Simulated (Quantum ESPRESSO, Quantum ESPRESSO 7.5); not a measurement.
# NbN(001), 4 layers against a metal electrode, stepped through the charge of the slab

Aim: how the results for NbN(001), 4 layers against a metal electrode change with the charge of the slab.

Method: plane-wave DFT, PBE, GBRV ultrasoft pseudopotentials, in Quantum ESPRESSO 7.5.

### Step 1. The starting structure

The structure is cubic, space group Fm-3m (No. 225). The conventional cell has a = 4.420 Å, b = 4.420 Å, c = 4.420 Å, α = 90.00°, β = 90.00°, γ = 90.00°. Nb has 6 N at 2.21 Å nearest. Nearest to N lie 6 Nb at 2.21 Å. Farther neighbours and most contacts between anions are not listed.

Set-up: The slab is relaxed neutral, then held. ESM with bc3: vacuum below and a metal electrode about 6 Å above the top atoms. Cold smearing of 0.02 Ry. Charges are set per cell from the starting area. The slabs take the lattice constants of the bulk relaxed by the same program.

Members 2, 3, 4.5, 6, 7 and 8 took the same steps and show in the table alone.

### Step 2. Variable-cell relaxation of the reference

The bulk crystal is relaxed in cell and atoms; the members are built on its lattice constants.

ref.vc.in

```
&control
  prefix = 'ref.vc'
  outdir = './out'
  pseudo_dir = './pseudo'
  nstep = 40
  forc_conv_thr = 0.0003
  calculation = 'vc-relax'
/
&system
  ibrav = 0
  nat = 4
  ntyp = 2
  ecutwfc = 50
  ecutrho = 250
  occupations = 'smearing'
  smearing = 'mv'
  degauss = 0.02
/
&electrons
  conv_thr = 1e-09
  mixing_beta = 0.4
  electron_maxstep = 120
/
&ions
/
&cell
  press_conv_thr = 0.3
/
ATOMIC_SPECIES
  Nb  92.9064  nb_pbe_v1.uspp.F.UPF
  N   14.0070  n_pbe_v1.2.uspp.F.UPF
CELL_PARAMETERS angstrom
  3.12541197284454 0.00000000000000 0.00000000000000
  0.00000000000000 3.12541197284454 0.00000000000000
  0.00000000000000 0.00000000000000 4.42000000000000
ATOMIC_POSITIONS crystal
  Nb  0.000000000000 0.000000000000 0.000000000000
  N   0.500000000000 0.500000000000 0.000000000000
  Nb  0.500000000000 0.500000000000 0.500000000000
  N   0.000000000000 0.000000000000 0.500000000000
K_POINTS automatic
  13 13 9 0 0 0
```

The run is started by

```console
OMP_NUM_THREADS=1 mpirun -n 4 pw.x -nk 4 -in ref.vc.in > ref.vc.out
```

What it wrote:

```text
Program PWSCF v.7.5 starts
[citation notice left out]

     Parallel version (MPI & OpenMP), running on       4 processor cores
     Number of MPI processes:                 4
     Threads/MPI process:                     1

     MPI processes distributed on     1 nodes
[...]
Current dimensions of program PWSCF are:
     Max number of different atomic species (ntypx) = 10
     Max number of k-points (npk) =  40000
     Max angular momentum in pseudopotentials (lmaxx) =  4
     Found identity + ( -0.5000 -0.5000 -0.5000) symmetry
     This is a supercell, fractional translations are disabled
     Message from routine setup:
     using ibrav=0 with symmetry is DISCOURAGED, use correct ibrav instead

     K-points division:     npool     =       4
     Subspace diagonalization in iterative solution of the eigenvalue problem:
     a serial algorithm will be used

     G-vector sticks info
     --------------------
     sticks:   dense  smooth     PW     G-vecs:    dense   smooth      PW
     Sum         681     553    177                19451    13861    2405

     Using Slab Decomposition

     bravais-lattice index     =            0
     lattice parameter (alat)  =       5.9062  a.u.
     unit-cell volume          =     291.3623 (a.u.)^3
     number of atoms/cell      =            4
     number of atomic types    =            2
     number of electrons       =        36.00
     number of Kohn-Sham states=           22
     kinetic-energy cutoff     =      50.0000  Ry
     charge density cutoff     =     250.0000  Ry
     scf convergence threshold =      1.0E-09
     mixing beta               =       0.4000
     number of iterations used =            8  plain     mixing
     energy convergence thresh.=      1.0E-04
     force convergence thresh. =      3.0E-04
     press convergence thresh. =      3.0E-01
     Exchange-correlation= SLA  PW   PBE  PBE
                           (   1   4   3   4   0   0   0)
     nstep                     =           40

     celldm(1)=   5.906173  celldm(2)=   0.000000  celldm(3)=   0.000000
     celldm(4)=   0.000000  celldm(5)=   0.000000  celldm(6)=   0.000000

     crystal axes: (cart. coord. in units of alat)
               a(1) = (   1.000000   0.000000   0.000000 )
               a(2) = (   0.000000   1.000000   0.000000 )
               a(3) = (   0.000000   0.000000   1.414214 )

     reciprocal axes: (cart. coord. in units 2 pi/alat)
               b(1) = (  1.000000  0.000000  0.000000 )
               b(2) = (  0.000000  1.000000  0.000000 )
               b(3) = (  0.000000  0.000000  0.707107 )

     PseudoPot. # 1 for Nb read from file:
     ./pseudo/nb_pbe_v1.uspp.F.UPF
     Pseudo is Ultrasoft + core correction, Zval = 13.0
     Generated by new atomic code, or converted to UPF format
     Using radial grid of  887 points,  6 beta functions with:
                l(1) =   0
                l(2) =   0
                l(3) =   1
                l(4) =   1
                l(5) =   2
                l(6) =   2
     Q(r) pseudized with  6 coefficients,  rinner =    1.000   1.000   1.000
                                                       1.000   1.000

     PseudoPot. # 2 for N  read from file:
     ./pseudo/n_pbe_v1.2.uspp.F.UPF
     Pseudo is Ultrasoft + core correction, Zval =  5.0
     Generated by new atomic code, or converted to UPF format
     Using radial grid of  729 points,  4 beta functions with:
                l(1) =   0
                l(2) =   0
                l(3) =   1
                l(4) =   1
     Q(r) pseudized with  8 coefficients,  rinner =    0.900   0.900   0.900

     atomic species   valence    mass     pseudopotential
     Nb               13.00    92.90640     Nb( 1.00)
     N                 5.00    14.00700     N ( 1.00)

     16 Sym. Ops., with inversion, found

   Cartesian axes

     site n.     atom                  positions (alat units)
         1        Nb     tau(   1) = (   0.0000000   0.0000000   0.0000000  )
         2        N      tau(   2) = (   0.5000000   0.5000000   0.0000000  )
         3        Nb     tau(   3) = (   0.5000000   0.5000000   0.7071068  )
         4        N      tau(   4) = (   0.0000000   0.0000000   0.7071068  )

     number of k points=   140  Marzari-Vanderbilt smearing, width (Ry)=  0.0200

     Number of k-points >= 100: set verbosity='high' to print them.

     Dense  grid:    19451 G-vectors     FFT dimensions: (  30,  30,  45)

     Smooth grid:    13861 G-vectors     FFT dimensions: (  27,  27,  40)

     Estimated max dynamical RAM per process >      53.93 MB

     Estimated total dynamical RAM >     201.47 MB

     Check: negative core charge=   -0.000003

     Initial potential from superposition of free atoms

     starting charge      35.9945, renormalised to      36.0000
     Starting wfcs are   34 randomized atomic wfcs

     total cpu time spent up to now is        1.7 secs

     per-process dynamical memory:    44.1 Mb

     Self-consistent Calculation

     iteration #  1     ecut=    50.00 Ry     beta= 0.40
     Davidson diagonalization with overlap
     ethr =  1.00E-02,  avg # of iterations =  2.0

     total cpu time spent up to now is        2.9 secs

     total energy              =    -275.86748704 Ry
     estimated scf accuracy    <       1.89989861 Ry

     iteration #  2     ecut=    50.00 Ry     beta= 0.40
[...]
total energy              =    -276.39405399 Ry
     estimated scf accuracy    <       0.30129376 Ry

     iteration #  3     ecut=    50.00 Ry     beta= 0.40
[...]
total energy              =    -276.43220292 Ry
     estimated scf accuracy    <       0.01537722 Ry

     iteration #  4     ecut=    50.00 Ry     beta= 0.40
[...]
total energy              =    -276.43423690 Ry
     estimated scf accuracy    <       0.01887519 Ry

     iteration #  5     ecut=    50.00 Ry     beta= 0.40
[...]
total energy              =    -276.43735203 Ry
     estimated scf accuracy    <       0.00015287 Ry

     iteration #  6     ecut=    50.00 Ry     beta= 0.40
[...]
total energy              =    -276.43749664 Ry
     estimated scf accuracy    <       0.00014997 Ry

     iteration #  7     ecut=    50.00 Ry     beta= 0.40
[...]
total energy              =    -276.43748535 Ry
[...]
Total force =     0.000000     Total SCF correction =     0.000000

     Computing stress (Cartesian axis) and pressure

          total   stress  (Ry/bohr**3)                   (kbar)     P=        1.51
   0.00000971   0.00000000   0.00000000            1.43        0.00        0.00
   0.00000000   0.00000971   0.00000000            0.00        1.43        0.00
   0.00000000   0.00000000   0.00001130            0.00        0.00        1.66

     Energy error            =      1.1E-05 Ry
     Gradient error          =      0.0E+00 Ry/Bohr
     Cell gradient error     =      1.7E+00 kbar

     number of scf cycles    =   2
     number of bfgs steps    =   1

     enthalpy           old  =    -276.4374982760 Ry
     enthalpy           new  =    -276.4375094981 Ry

     CASE: enthalpy          _new < enthalpy          _old

     new trust radius        =       0.0009625531 bohr
     new conv_thr            =            1.0E-11 Ry

     new unit-cell volume =    291.15419 a.u.^3 (    43.14460 Ang^3 )
     density =      8.22971 g/cm^3

CELL_PARAMETERS (angstrom)
   3.122909746   0.000000000   0.000000000
   0.000000000   3.122909746   0.000000000
   0.000000000   0.000000000   4.423923165

ATOMIC_POSITIONS (crystal)
Nb               0.0000000000        0.0000000000        0.0000000000
N                0.5000000000        0.5000000000        0.0000000000
Nb               0.5000000000        0.5000000000        0.5000000000
N                0.0000000000        0.0000000000        0.5000000000

[...]
NEW-OLD atomic charge density approx. for the potential
     New effective cutoffs (rho, wfc):  249.90   50.08

     Check: negative core charge=   -0.000003

     total cpu time spent up to now is       32.9 secs

     per-process dynamical memory:    63.7 Mb

     Self-consistent Calculation

     iteration #  1     ecut=    50.00 Ry     beta= 0.40
     Davidson diagonalization with overlap
     ethr =  1.00E-06,  avg # of iterations =  2.0

     Threshold (ethr) on eigenvalues was too large:
     Diagonalizing with lowered threshold

     Davidson diagonalization with overlap
     ethr =  3.96E-10,  avg # of iterations =  4.2

     total cpu time spent up to now is       36.1 secs

     total energy              =    -276.43751015 Ry
     estimated scf accuracy    <       0.00000010 Ry

[...]
iteration #  7     ecut=    50.00 Ry     beta= 0.40
[...]
End of self-consistent calculation

     Number of k-points >= 100: set verbosity='high' to print the bands.

     the Fermi energy is    20.3439 ev

!    total energy              =    -276.43751016 Ry
     estimated scf accuracy    <          9.1E-13 Ry
     smearing contrib. (-TS)   =       0.00014213 Ry
     internal energy E=F+TS    =    -276.43765229 Ry

     The total energy is F=E-TS. E is the sum of the following terms:
     one-electron contribution =     -12.43150879 Ry
     hartree contribution      =      30.79927468 Ry
     xc contribution           =     -47.84644590 Ry
     ewald contribution        =    -246.95897228 Ry

     convergence has been achieved in   7 iterations

     Forces acting on atoms (cartesian axes, Ry/au):

     atom    1 type  1   force =     0.00000000    0.00000000    0.00000000
     atom    2 type  2   force =     0.00000000    0.00000000    0.00000000
     atom    3 type  1   force =     0.00000000    0.00000000    0.00000000
     atom    4 type  2   force =     0.00000000    0.00000000    0.00000000

     Total force =     0.000000     Total SCF correction =     0.000000

     Computing stress (Cartesian axis) and pressure

          total   stress  (Ry/bohr**3)                   (kbar)     P=       -0.37
  -0.00000151   0.00000000   0.00000000           -0.22        0.00        0.00
   0.00000000  -0.00000151   0.00000000            0.00       -0.22        0.00
   0.00000000   0.00000000  -0.00000446            0.00        0.00       -0.66

     Energy error            =      6.6E-07 Ry
     Gradient error          =      0.0E+00 Ry/Bohr
     Cell gradient error     =      6.6E-01 kbar

     number of scf cycles    =   3
     number of bfgs steps    =   2

     enthalpy           old  =    -276.4375094981 Ry
     enthalpy           new  =    -276.4375101566 Ry

     CASE: enthalpy          _new < enthalpy          _old

     new trust radius        =       0.0003161344 bohr
     new conv_thr            =            1.0E-11 Ry

     new unit-cell volume =    291.11986 a.u.^3 (    43.13951 Ang^3 )
     density =      8.23069 g/cm^3

CELL_PARAMETERS (angstrom)
   3.122870280   0.000000000   0.000000000
   0.000000000   3.122870280   0.000000000
   0.000000000   0.000000000   4.423513350

ATOMIC_POSITIONS (crystal)
Nb               0.0000000000        0.0000000000        0.0000000000
N                0.5000000000        0.5000000000        0.0000000000
Nb               0.5000000000        0.5000000000        0.5000000000
N                0.0000000000        0.0000000000        0.5000000000

[...]
NEW-OLD atomic charge density approx. for the potential
     New effective cutoffs (rho, wfc):  249.91   50.08

     Check: negative core charge=   -0.000003

     total cpu time spent up to now is       44.7 secs

     per-process dynamical memory:    63.7 Mb

[...]
!    total energy              =    -276.43751022 Ry
[...]
Total force =     0.000000     Total SCF correction =     0.000000
[...]
Self-consistent Calculation

     iteration #  1     ecut=    50.00 Ry     beta= 0.40
     Davidson diagonalization with overlap
     c_bands:  1 eigenvalues not converged
     c_bands:  1 eigenvalues not converged
     ethr =  1.00E-06,  avg # of iterations = 13.8

     total cpu time spent up to now is       58.5 secs

     total energy              =    -275.87525865 Ry
     estimated scf accuracy    <       1.89559149 Ry

[...]
iteration # 15     ecut=    50.00 Ry     beta= 0.40
[...]
End of self-consistent calculation

     Number of k-points >= 100: set verbosity='high' to print the bands.

     the Fermi energy is    20.3466 ev

!    total energy              =    -276.43750574 Ry
     estimated scf accuracy    <          3.5E-12 Ry
     smearing contrib. (-TS)   =       0.00014231 Ry
     internal energy E=F+TS    =    -276.43764805 Ry

     The total energy is F=E-TS. E is the sum of the following terms:
     one-electron contribution =     -12.41812547 Ry
     hartree contribution      =      30.79609351 Ry
     xc contribution           =     -47.84692079 Ry
     ewald contribution        =    -246.96869530 Ry

     convergence has been achieved in  15 iterations

     Forces acting on atoms (cartesian axes, Ry/au):

     atom    1 type  1   force =     0.00000000    0.00000000    0.00000000
     atom    2 type  2   force =     0.00000000    0.00000000    0.00000000
     atom    3 type  1   force =     0.00000000    0.00000000    0.00000000
     atom    4 type  2   force =     0.00000000    0.00000000    0.00000000

     Total force =     0.000000     Total SCF correction =     0.000000

     Computing stress (Cartesian axis) and pressure

          total   stress  (Ry/bohr**3)                   (kbar)     P=       -0.01
  -0.00000015   0.00000000   0.00000000           -0.02        0.00        0.00
   0.00000000  -0.00000015   0.00000000            0.00       -0.02        0.00
   0.00000000   0.00000000   0.00000013            0.00        0.00        0.02

[...]
=------------------------------------------------------------------------------=
   JOB DONE.
=------------------------------------------------------------------------------=
```

It took 80 s on 4 MPI ranks of Intel Xeon Platinum 8488C (Sapphire Rapids), shared host; peak memory 0.4 GiB.

Little changed from the start: no atom moved by 0.005 Å and no cell edge by 0.1 %.

 The last row is no step: it is a fresh SCF in the final cell with a new plane-wave basis, +0 meV from the row before.

Numbers from this step:

```
free energy  : -3761.1239 eV
Fermi energy : 20.35 eV
```

(Continued in part 2 of 4.)

[Logs are printed without paths, hosts, clocks, repeated set-up lines and the standing remarks that a program may print on its own settings, such as how far it seeks lower states.]

[Hosts, paths, dates, database ids (printed as entryN), source tags and the programs' standing remarks are cut or masked in the printed files.]

[Maps of the electrostatic potential energy from the unnamed code leave out the sawtooth potential of an applied field or a dipole correction, so their vacuum need not be flat; planar profiles and work functions include it.]
